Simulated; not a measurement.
# A thicker film of MgSe (001) from two thinner ones

In a field along its normal an insulating film takes a dipole p. Written as a length, p/(ε₀AE), it should grow by 1 − 1/ε for each ångström added.

How it was computed: unnamed code, plane waves with PAW datasets (the program's set soft_2), PBE; rocksalt films relaxed at a bulk in-plane lattice constant near the measured one, then held in weak fields of both signs with a dipole correction (A is the cell's area, E the outer field).

```
    run  distance between the outer atoms (Å)  p/(ε₀AE) (Å)
3 units                                 5.694         7.623
5 units                                11.276        12.313
8 units                                19.592             ?
```

**Question.** What value belongs in the row marked “?”, and how far can the other rows tell?

Two rows fix a line: slope = (12.313 − 7.623) / (11.276 − 5.694) = 0.8402, intercept 2.8389. That slope means ε = 1/(1 − 0.8402) = 6.26. At 19.592 it gives 0.8402 × 19.592 + 2.8389 = 19.300 Å, beyond the rows fitted. Rounding of the rows alone allows about ±0.004 Å there; two rows can't show whether the line holds.

The run itself gives 19.364 Å: a miss of +0.064 Å, or 0.3 % of the value. The length is met to within 1 %, though ε is more sensitive than the length: the two thickest films give ε = 6.57.

Caveats: This is the electronic response alone. A unit is one step of the cut along the normal (a plane, a pair of planes or a cell), and the layers relax along it, away from their bulk spacing where the functional's lattice constant differs from the one held.

Wall times in the study that this comes from, which may hold more runs than are used here (MgSe), all on 4 threads of Arm Neoverse V1, shared host:

| run | level | atoms | k-mesh | cutoff | runs | wall time |
| --- | --- | --- | --- | --- | --- | --- |
| relaxation of atoms | PBE | 6 | 8×8×1 | 420 eV | 3 | 21 to 43 s each |
| SCF | PBE | 6 | 8×8×1 | 420 eV | 2 | 9.3 to 9.4 s each |
| relaxation of atoms | PBE | 10 | 8×8×1 | 420 eV | 3 | 53 to 87 s each |
| SCF | PBE | 10 | 8×8×1 | 420 eV | 2 | 24 s each |
| relaxation of atoms and DOS | PBE | 16 | 8×8×1 | 420 eV | 1 | 3.9 min |
| SCF | PBE | 16 | 8×8×1 | 420 eV | 2 | 64 s each |
| relaxation of atoms | PBE | 16 | 8×8×1 | 420 eV | 2 | 2.3 min each |
| SCF and bands | PBE | 2 | 10×10×10 | 420 eV | 1 | 1.9 s |
| align-bands (post-processing) | PBE | 16 | – | – | 2 | 0.07 to 0.09 s each |
| SCF | HSE06 | 2 | 6×6×6 | 420 eV | 1 | 6.1 s |

[Logs are printed without paths, hosts, clocks, repeated set-up lines and the standing remarks that a program may print on its own settings, such as how far it seeks lower states.]
